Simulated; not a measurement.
# Stack of F-CC-F chair under graphene, upper layer turned by 180° in a perpendicular field, part 2 of 4

Wanted: the out-of-plane response of the stack of F-CC-F chair under graphene, upper layer turned by 180°. A positive field points along +c.

Plane-wave DFT, PBE-D3(BJ), built-in PAW (the session's first sound run).

So far. Step 2 (Relaxation): The lattice constant a goes from 2.487 to 2.523 Å.

In doubt: Bader basins on short bonds can need a finer grid (steps 3, 8), which would bear on Bader charges.

**3. Single point, field 0**

A sawtooth potential applies the field, turning back in the middle of the vacuum. With the dipole correction the typed value is the field outside the slab. The induced dipole is small, so the SCF threshold is tight.

The cell differs from the one that the last finished run ended in (c 36.183 → 24.382 Å).

input.yaml

```yaml
crystal:
  lattice:
    - [2.5227354799, 0.0, 0.0]
    - [-1.2613677399, 2.1847530126, 0.0]
    - [0.0, 0.0, 24.3817949322]
  atoms:
    - { symbol: F, position: [0.6666666667, 0.3333333333, 0.3691278688] }
    - { symbol: C, position: [0.6666666667, 0.3333333333, 0.4254019632] }
    - { symbol: C, position: [0.3333333333, 0.6666666667, 0.445750041] }
    - { symbol: F, position: [0.3333333333, 0.6666666667, 0.5020317018] }
    - { symbol: C, position: [0.6666666667, 0.3333333333, 0.6308721312] }
    - { symbol: C, position: [0.0, 0.0, 0.6308720845] }
kpoints:
  mp_grid: { grid: [24, 24, 1] }
  band_path:
    path: [[0, 0, 0], [0.5, 0, 0], [0.33333333, 0.33333333, 0], [0, 0, 0]]
    npoints: 16
hamiltonian:
  xc: pbe
  dispersion: d3bj
scf:
  occupations: { method: fermi_dirac, width: 0.02585 }
  convergence: { dr2_threshold: 1.0e-10 }
efield:
  axis: 3
  dipole_correction: true
  ramp_position: 0.97
  ramp_width: 0.06
  amplitude: 0
output:
  dos: { projected: true, e_range: [-6, 5] }
  bader: true
  write_potential: true
  write_density: true
  volumetric_format: npy
  elf: true
```

Command:

```
dft run input.yaml --threads 4 --pin off --max-ram 6144MiB --backend cpu --events-out ev --progress --plain --runs-dir out
```

Numbers of over 12 decimals in the logs are rounded to 6 here.

Output:

```text
[...]
Crystal: 6 atoms, lattice volume = 134.382 Å³
Basis set: ecut = 420 eV, 2667 PW (Γ)
Bands: 21, of which v1, the nominal top of the filled ones, is band 15 counted from 1 (14 counted from 0)
Symmetry: 6 space group operations
[...]
k-points: 61 of 576 (time reversal used)
[...]
SCF iter   1: F=—  HF=-2618.597986 eV  |F-HF|=—  |Δ(HF+E_count)|=         —  Δρ=5.10e-3  dr2=4.76e-2  ethr=1.77e-3  p=0.043 e·Å  D=5.78e-2 V/Å  ΔV_dip=-1.41 eV  dr2_dipole=7.18e-3  V_vac-E_F(+/−)=4.50/5.91 eV  ⟨swp⟩=8.6  Hψ=7747  notcnv=0
efield: sawtooth ramp at fractional position 0.9700 (set: `efield.ramp_position`, or a place that a band, a saddle search or an elastic batch's reference lends), width 0.0600; the density the first Hamiltonian is built on has a dipole p = 0.043 e·Å; the dipole correction subtracts the counter field D = 5.78e-2 V/Å, which shifts the + side's vacuum level by -1.41 eV against the − side's; the planar-averaged density in the ramp window peaks in size at 1.3e-5 e/Å³
[...]
SCF iter   2: F=—  HF=-2618.608124 eV  |F-HF|=—  |Δ(HF+E_count)|=   1.01e-2  Δρ=4.00e-3  dr2=2.47e-1  ethr=1.59e-4  p=-0.045 e·Å  D=-6.06e-2 V/Å  ΔV_dip=1.48 eV  dr2_dipole=9.38e-2  V_vac-E_F(+/−)=5.37/3.90 eV  ⟨swp⟩=4.5  Hψ=3348  notcnv=0  defer=96
[...]
SCF iter  15: F=-2618.574775 eV  HF=-2618.574775 eV  |F-HF|=0.00e0  |Δ(HF+E_count)|=  2.00e-11  Δρ=9.85e-8  dr2=1.06e-11  ethr=1.00e-12  p=0.001 e·Å  D=1.97e-3 V/Å  ΔV_dip=-0.05 eV  dr2_dipole=1.03e-14  V_vac-E_F(+/−)=4.46/4.50 eV  ⟨swp⟩=14.2  Hψ=4714  notcnv=0
SCF 1 converged in 15 iterations: F = -2618.574775 eV  dr2 = 1.06e-11
[...]
NSCF: frozen V_eff on 49 k-points
efield: sawtooth ramp at fractional position 0.9700 (kept from the solve that this one continues, or follows in the run), width 0.0600; the density the first Hamiltonian is built on has a dipole p = 0.001 e·Å; the dipole correction subtracts the counter field D = 1.97e-3 V/Å, which shifts the + side's vacuum level by -0.05 eV against the − side's; the planar-averaged density in the ramp window peaks in size at 1.5e-5 e/Å³
[...]
SCF converged after 15 iterations
Free energy (F): -2618.574775 eV
[...]
Internal energy: -2618.574444 eV  (E = F + TS)
E sigma→0 (E₀):  -2618.574609 eV
Entropy (-TS):   -0.000331 eV (-0.055 meV/atom)
Fermi energy:    0.161983 eV
Dipole field:    D = 0.001973 V/Å  (p = 0.001465 e·Å, saw-weighted, corrected)
Work function:   Φ+ = 4.4556 eV   Φ− = 4.5037 eV
Levels:          The Fermi level and band energies are counted from a zero that moves with the ramp; work functions are not
[...]
--- Band table (eV; the first three rows and the last of 61) ---
  k-point 0: bands = [... 11 lower, -2.9229, -2.9229, -2.8928, -2.8928, 0.1749, 3.9671, 4.4476, 4.8290, ... 2 higher]
  k-point 1: bands = [... 11 lower, -3.0589, -3.0551, -2.9761, -2.9713, 0.2797, 4.0197, 4.4992, 4.8482, ... 2 higher]
  k-point 2: bands = [... 11 lower, -3.5287, -3.4084, -3.2077, -3.1053, 0.5462, 4.1770, 4.6425, 4.9236, ... 2 higher]
  k-point 60: bands = [... 11 lower, -6.8010, -6.7823, -6.2170, 0.1735, 0.1736, 5.9292, 5.9644, 8.0268, ... 2 higher]
--- Bader charges: 6 sites ---
  site symbol  charge [e]  shift [e]
     0      F     -0.5953     0.0039
     1      C      0.5954     0.0039
     2      C      0.5940     0.0039
     3      F     -0.6007     0.0039
     4      C      0.0032     0.0000
     5      C      0.0033     0.0000
  estimated error of the sums over rays = 5.4e-4 e
```

Run time: 36 s. Hardware: 4 threads of Arm Neoverse N1, shared host; peak memory 0.49 GiB; 2.3 min of CPU time.

The column dr2 measures how far the density is from self-consistency, as an energy; F and HF (Harris–Foulkes) agree once it is small.

This step gave:

| Item | Value |
| --- | --- |
| energy at zero smearing | -2618.5746 eV |
| work function, upper face | 4.456 eV |
| work function, lower face | 4.504 eV |
| dipole along the normal | 0.001465 e·Å |
| step between the vacuum levels | -0.04812 eV |

Running mean over a fixed 2.6 Å (it still follows the layers) of the planar mean; the ramp of the sawtooth is left out. Electron's electrostatic potential energy less the Fermi level against z:

z (Å), electron's electrostatic potential energy less the Fermi level (eV) and a bar from the least value:
```
        3        4.5 ##############################
        4        4.5 ##############################
        5        4.5 ##############################
        6        4.5 ##############################
        7        4.4 ##############################
        8        0.9 ########################
        9       -4.4 ###############
       10      -12.9 
       11      -13.0 
       12       -6.9 ##########
       13       -0.4 ######################
       14       -1.1 ####################
       15       -7.7 #########
       16       -7.3 ##########
       17        1.8 #########################
       18        4.4 ##############################
       19        4.5 ##############################
       20        4.5 ##############################
       21        4.5 ##############################
```

The density of states has structure finer than the step of the table below, so its rows give means over 0.25 eV, whole bins alone (the curve runs from -6 to 1.99 eV). Peaks (eV: height): -5.780: 2.62, -5.340: 2.16, -4.950: 2.48, -4.620: 2.75, -4.320: 1.81, 1.610: 1.69, 1.690: 1.31.

Table of density of states by energy, zero at the Fermi level; means over each step:

energy (eV), density of states (states/eV a cell) and a bar:
```
    -5.75       2.04 ##############################
    -5.50       1.37 ####################
    -5.25       1.80 ##########################
    -5.00       1.95 #############################
    -4.75       2.02 ##############################
    -4.50       1.91 ############################
    -4.25       1.59 #######################
    -4.00       1.30 ###################
    -3.75       1.14 #################
    -3.50       1.05 ###############
    -3.25       0.97 ##############
    -3.00       0.44 ######
    -2.75       0.39 #####
    -2.50       0.45 ######
    -2.25       0.59 ########
    -2.00       0.40 ######
    -1.75       0.30 ####
    -1.50       0.23 ###
    -1.25       0.18 ##
    -1.00       0.13 ##
    -0.75       0.10 #
    -0.50       0.05 
    -0.25       0.03 
     0.00       0.05 
     0.25       0.17 ##
     0.50       0.23 ###
     0.75       0.32 ####
     1.00       0.40 ######
     1.25       0.53 #######
     1.50       0.77 ###########
     1.75       1.10 ################
```

Projected DOS per atom over height of the atomic layer and energy from the Fermi level. Layers: F C C F C2 from below.

Ten even steps from '_' (0.000 states/eV) to '@' (0.513 states/eV), each cell a mean:
```
..::::..++
..::::..--
__....__..
__....____
__________
__________
__________
__________
________..
________::
________--
________++
________==
________--
........++
::::::::++
==::::--++
**----**++
@@====@@++
%%::::%%##
**....****
##....##@@
```
Columns: height of the atomic layer (Å) from 9 to 15.4 (not evenly spaced); rows upwards: energy from the Fermi level (eV) from -5.96 to 1.96.

Electronic bands along the path, in eV, zero at the Fermi level:

```csv
point,band 12,band 13,band 14,band 15,band 16,band 17,band 18,band 19
Γ,-3.08,-3.08,-3.05,-3.05,0.01,3.81,4.29,4.67
halfway,-5.76,-5.47,-4.94,-4.06,1.69,5.09,5.71,6.22
M,-6.62,-6.23,-4.62,-2.22,1.65,2.56,5.76,5.94
halfway,-7.30,-6.88,-5.44,-1.65,1.41,4.36,5.95,7.09
K,-6.96,-6.94,-6.38,0.01,0.01,5.77,5.80,7.86
halfway,-6.22,-5.70,-4.97,-4.72,2.47,5.98,6.13,6.38
Γ,-3.08,-3.08,-3.05,-3.05,0.01,3.81,4.29,4.67
```

Valence density in the ca plane at fractional y = 0.333, with atoms of F and C within 0.2 Å of it. It is the smooth field of the valence electrons, not physical close to the nuclei.

Values in units of 1e0 e/Å³, 5 rows by 16 columns, each cell a mean:
```
0.0 0.0 0.0 0.0 0.0 0.0 0.2 3.2 1.1 0.8 0.2 0.1 0.1 1.1 0.8 0.0
0.0 0.0 0.0 0.0 0.0 0.0 0.4 8.0 1.8 0.9 0.1 0.0 0.1 1.3 0.9 0.0
0.0 0.0 0.0 0.0 0.0 0.0 0.2 2.9 1.1 0.8 0.2 0.1 0.1 1.0 0.7 0.0
0.0 0.0 0.0 0.0 0.0 0.0 0.0 0.2 0.4 0.7 0.6 0.2 0.1 0.6 0.4 0.0
0.0 0.0 0.0 0.0 0.0 0.0 0.0 0.2 0.4 0.6 0.6 0.2 0.1 0.6 0.4 0.0
```
Columns run along c (16.0 Å, from fractional 0.07 to 0.73 of the cell), rows up along a (2.5 Å). Atoms in or near the plane, at fractional coordinates: F at (0.37, 0.67), C at (0.43, 0.67), C at (0.63, 0.67).

Electrostatic potential energy in the ca plane at fractional y = 0.333, with atoms of F and C within 0.2 Å of it. With pseudopotentials it is smooth inside the atoms' cores, unlike the true potential.

Ten even steps from '0' (-50 eV) to '9' (5 eV), each cell a mean:
```
99999999999999999997557535789999999985479999
99999999999999999983114102789999999961038999
99999999999999999982003000689999999950028999
99999999999999999994225203789999999962048999
99999999999999999998678656789999999986579999
99999999999999999999998877788899999987789999
99999999999999999999999876788899999987789999
99999999999999999999998877788999999987789999
```
Columns run along c (16.0 Å, from fractional 0.07 to 0.73 of the cell; values clipped at the 3rd and 97th percentile), rows up along a (2.5 Å). Atoms in or near the plane, at fractional coordinates: F at (0.37, 0.67), C at (0.43, 0.67), C at (0.63, 0.67).

ELF in the ca plane at fractional y = 0.333, with atoms of F and C within 0.2 Å of it. It is the smooth field of the valence electrons, not physical close to the nuclei.

Ten even steps from '0' (0.00) to '9' (0.83), each cell a mean:
```
00000000000000000269984599611331002689987410
00000000000000000379888446500000003675477520
00000000000000000379669314400000003672157520
00000000000000000279987567510110003686577520
00000000000000000158973599612442002589986310
00000000000000000013321378525874001467875210
00000000000000000000000267526985001356664200
00000000000000000024531488524874001478875310
```
Columns run along c (16.0 Å, from fractional 0.07 to 0.73 of the cell), rows up along a (2.5 Å). Atoms in or near the plane, at fractional coordinates: F at (0.37, 0.67), C at (0.43, 0.67), C at (0.63, 0.67).

The work function of the upper face is 4.46 eV.

**4. Atoms held, field 0.05 V/Å**

Edit input.yaml of step 3 so:

```diff
@@ -28,6 +28,4 @@
   ramp_width: 0.06
-  amplitude: 0
+  amplitude: 0.05
 output:
-  dos: { projected: true, e_range: [-6, 5] }
-  bader: true
   write_potential: true
@@ -35,2 +33 @@
   volumetric_format: npy
-  elf: true
```

Output:

```text
[...]
Crystal: 6 atoms, lattice volume = 134.382 Å³
Basis set: ecut = 420 eV, 2667 PW (Γ)
Bands: 21, of which v1, the nominal top of the filled ones, is band 15 counted from 1 (14 counted from 0)
Symmetry: 6 space group operations
[...]
k-points: 61 of 576 (time reversal used)
[...]
k-point 0: bands = [... 11 lower, -2.9228, -2.9228, -2.8624, -2.8624, 0.1735, 4.0821, 4.2926, 4.8302, ... 2 higher]
  k-point 1: bands = [... 11 lower, -3.0560, -3.0275, -2.9719, -2.9450, 0.2782, 4.1342, 4.3459, 4.8453, ... 2 higher]
  k-point 2: bands = [... 11 lower, -3.4982, -3.4086, -3.1772, -3.1054, 0.5447, 4.2897, 4.4992, 4.9099, ... 2 higher]
  k-point 60: bands = [... 11 lower, -6.7954, -6.7918, -6.2189, 0.2057, 0.2059, 5.9332, 5.9597, 8.0267, ... 2 higher]
[key lines of the parts left out:]
SCF converged after 15 iterations
Free energy (F): -2618.575116 eV
Fermi energy:    0.184921 eV
Dipole field:    D = 0.016452 V/Å  (p = 0.012218 e·Å, saw-weighted, corrected)
```

The job ended after 17 s (4 threads; peak memory 0.47 GiB).

The dipole is 0.0122 e·Å, 0.0108 e·Å from its value without field.

**5. Atoms held, field -0.05 V/Å**

Edit input.yaml of step 4 so:

```diff
@@ -28,3 +28,3 @@
   ramp_width: 0.06
-  amplitude: 0.05
+  amplitude: -0.05
 output:
```

Output:

```text
[...]
Crystal: 6 atoms, lattice volume = 134.382 Å³
Basis set: ecut = 420 eV, 2667 PW (Γ)
Bands: 21, of which v1, the nominal top of the filled ones, is band 15 counted from 1 (14 counted from 0)
Symmetry: 6 space group operations
[...]
k-points: 61 of 576 (time reversal used)
[...]
k-point 0: bands = [... 11 lower, -2.9285, -2.9285, -2.9192, -2.9192, 0.1798, 3.8345, 4.5924, 4.7985, ... 2 higher]
  k-point 1: bands = [... 11 lower, -3.0938, -3.0521, -3.0113, -2.9681, 0.2846, 3.8875, 4.6421, 4.8271, ... 2 higher]
  k-point 2: bands = [... 11 lower, -3.5643, -3.4045, -3.2433, -3.1016, 0.5511, 4.0460, 4.7665, 4.9304, ... 2 higher]
  k-point 60: bands = [... 11 lower, -6.8037, -6.7687, -6.2116, 0.1363, 0.1364, 5.9285, 5.9730, 8.0304, ... 2 higher]
[key lines of the parts left out:]
SCF converged after 13 iterations
Free energy (F): -2618.574965 eV
Fermi energy:    0.132364 eV
Dipole field:    D = -0.012123 V/Å  (p = -0.009003 e·Å, saw-weighted, corrected)
```

Elapsed: 17 s, on 4 threads; peak memory 0.46 GiB; 64 s of CPU time.

The dipole is -0.00900 e·Å, -0.0105 e·Å from its value without field.

**6. Atoms held, field 0.1 V/Å**

Edit input.yaml of step 5 so:

```diff
@@ -28,3 +28,3 @@
   ramp_width: 0.06
-  amplitude: -0.05
+  amplitude: 0.1
 output:
```

Output:

```text
[...]
Crystal: 6 atoms, lattice volume = 134.382 Å³
Basis set: ecut = 420 eV, 2667 PW (Γ)
Bands: 21, of which v1, the nominal top of the filled ones, is band 15 counted from 1 (14 counted from 0)
Symmetry: 6 space group operations
[...]
k-points: 61 of 576 (time reversal used)
[...]
k-point 0: bands = [... 11 lower, -2.9218, -2.9218, -2.8334, -2.8334, 0.1729, 4.0859, 4.2324, 4.7957, ... 2 higher]
  k-point 1: bands = [... 11 lower, -3.0550, -2.9986, -2.9708, -2.9161, 0.2776, 4.1383, 4.2858, 4.8205, ... 2 higher]
  k-point 2: bands = [... 11 lower, -3.4693, -3.4078, -3.1483, -3.1044, 0.5440, 4.2933, 4.4428, 4.8894, ... 2 higher]
  k-point 60: bands = [... 11 lower, -6.8003, -6.7891, -6.2197, 0.2366, 0.2367, 5.9379, 5.9560, 8.0277, ... 2 higher]
[key lines of the parts left out:]
SCF converged after 15 iterations
Free energy (F): -2618.575998 eV
Fermi energy:    0.204416 eV
Dipole field:    D = 0.031053 V/Å  (p = 0.023061 e·Å, saw-weighted, corrected)
```

The job ended after 17 s (4 threads; peak memory 0.46 GiB; 67 s of CPU time).

The dipole is 0.0231 e·Å, 0.0216 e·Å from its value without field.

**7. Single point, field 0.2 V/Å**

Edit input.yaml of step 6 so:

```diff
@@ -28,3 +28,3 @@
   ramp_width: 0.06
-  amplitude: 0.1
+  amplitude: 0.2
 output:
```

Output:

```text
[...]
Crystal: 6 atoms, lattice volume = 134.382 Å³
Basis set: ecut = 420 eV, 2667 PW (Γ)
Bands: 21, of which v1, the nominal top of the filled ones, is band 15 counted from 1 (14 counted from 0)
Symmetry: 6 space group operations
[...]
k-points: 61 of 576 (time reversal used)
[...]
k-point 0: bands = [... 11 lower, -2.9216, -2.9216, -2.7738, -2.7738, 0.1696, 3.7043, 4.4316, 4.5086, ... 2 higher]
  k-point 1: bands = [... 11 lower, -3.0549, -2.9707, -2.9390, -2.8565, 0.2742, 3.7584, 4.4821, 4.5597, ... 2 higher]
  k-point 2: bands = [... 11 lower, -3.4122, -3.4055, -3.1052, -3.0879, 0.5405, 3.9194, 4.6286, 4.7033, ... 2 higher]
  k-point 60: bands = [... 11 lower, -6.8192, -6.7780, -6.2231, 0.2999, 0.3000, 5.9457, 5.9466, 8.0276, ... 2 higher]
[key lines of the parts left out:]
SCF converged after 18 iterations
Free energy (F): -2618.579388 eV
Fermi energy:    0.228020 eV
Dipole field:    D = 0.060091 V/Å  (p = 0.044626 e·Å, saw-weighted, corrected)
```

The job ended after 18 s (4 threads; peak memory 0.46 GiB; 71 s of CPU time).

The dipole is 0.0446 e·Å, 0.0432 e·Å from its value without field.

**8. Single point, field 0.3 V/Å**

Edit input.yaml of step 7 so:

```diff
@@ -28,4 +28,6 @@
   ramp_width: 0.06
-  amplitude: 0.2
+  amplitude: 0.3
 output:
+  dos: { projected: true, e_range: [-6, 5] }
+  bader: true
   write_potential: true
@@ -33 +35,2 @@
   volumetric_format: npy
+  elf: true
```

Output:

```text
[...]
Crystal: 6 atoms, lattice volume = 134.382 Å³
Basis set: ecut = 420 eV, 2667 PW (Γ)
Bands: 21, of which v1, the nominal top of the filled ones, is band 15 counted from 1 (14 counted from 0)
Symmetry: 6 space group operations
[...]
k-points: 61 of 576 (time reversal used)
[...]
k-point 60: bands = [... 11 lower, -6.8800, -6.7969, -6.2620, 0.4120, 0.4122, 5.8957, 5.9191, 7.9889, ... 2 higher]
--- Bader charges: 6 sites ---
  site symbol  charge [e]  shift [e]
     0      F     -0.6014     0.0039
     1      C      0.5914     0.0041
     2      C      0.5961     0.0038
     3      F     -0.5983     0.0039
     4      C      0.0061     0.0000
     5      C      0.0061     0.0000
  estimated error of the sums over rays = 5.6e-4 e
[key lines of the parts left out:]
SCF converged after 14 iterations
Free energy (F): -2618.584819 eV
Fermi energy:    0.193615 eV
Dipole field:    D = 0.085128 V/Å  (p = 0.063220 e·Å, saw-weighted, corrected)
```

The job ended after 37 s (4 threads; peak memory 0.47 GiB; 2.4 min of CPU time).

The dipole is 0.0632 e·Å, 0.0618 e·Å from its value without field.

(Continued in part 3 of 4.)

[Logs are printed without paths, hosts, clocks, repeated set-up lines and the standing remarks that a program may print on its own settings, such as how far it seeks lower states.]

[Hosts, paths, dates, database ids (printed as entryN), source tags and the programs' standing remarks are cut or masked in the printed files.]

[Maps of the electrostatic potential energy from the program leave out the sawtooth potential of an applied field or a dipole correction, so their vacuum need not be flat; planar profiles and work functions include it.]

[The density of states shown here was stored with 400 of the rows of the run's finer table, so its peaks can read low, often by over a quarter, or be missed, and its means over a window can be off by a tenth or more.]
